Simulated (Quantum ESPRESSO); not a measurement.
Records of electronic-structure calculations.

### Fixed-spin-moment curve of MnAs

Symmetry: P6_3/mmc, No. 194, hexagonal system. The conventional cell has a = 3.720 Å, b = 3.720 Å, c = 5.700 Å, α = 90.00°, β = 90.00°, γ = 120.00°. Nearest to Mn lie 6 As at 2.58 Å and 2 Mn at 2.85 Å. Nearest to As lie 6 Mn at 2.58 Å. Farther neighbours are not listed.

```yaml
method: PBE; plane waves with GBRV 1.5 PBE potentials, no spin-orbit coupling (and 1 further level or step)
program: Quantum ESPRESSO 7.5
settings_of_one_run: GBRV 1.5 PBE, potential files Mn: mn_pbe_v1.5.uspp.F.UPF, As: as_pbe_v1.uspp.F.UPF, cutoff 544.23 eV, 10×10×6 k-mesh, 32 bands, fermi-dirac occupations, smearing width 0.05 eV, collinear spin, SCF threshold 8.00e-9, starting moments 3.5 3.5 0 0 μB
cost: 13 runs, 9.8 min in all on 4 MPI ranks of Arm Neoverse V1, shared host (the runs of this entry)
notes: The run is spin-polarised, with a total moment of 6.40 μB a cell (absolute 7.17). All runs start parallel; opposed orders may lie lower.
moment_of_the_free_run: 6.40 μB a cell
energy_at_zero_total_moment: 1686 meV a cell over the lowest
delta_e_delta_m2_from_the_lowest_point_to_7p07_and_to_5p50_mu_b: 166 and 115 meV/μB²
```

At zero total moment the site moments vanish, so the 1686 meV a cell is the energy of forming them. The points show one minimum alone.

[Logs and program files are shortened in this print: banners, set-up blocks, solver, clock and traceback lines can be left out without a mark of their own.]

[Logs are printed without paths, hosts, clocks, repeated set-up lines and the standing remarks that a program may print on its own settings, such as how far it seeks lower states.]

[Hosts, paths, dates, database ids (printed as entryN), source tags and the programs' standing remarks are cut or masked in the printed files.]

[Where a cell is said to come from a database of computed structures, the database is the Materials Project.]
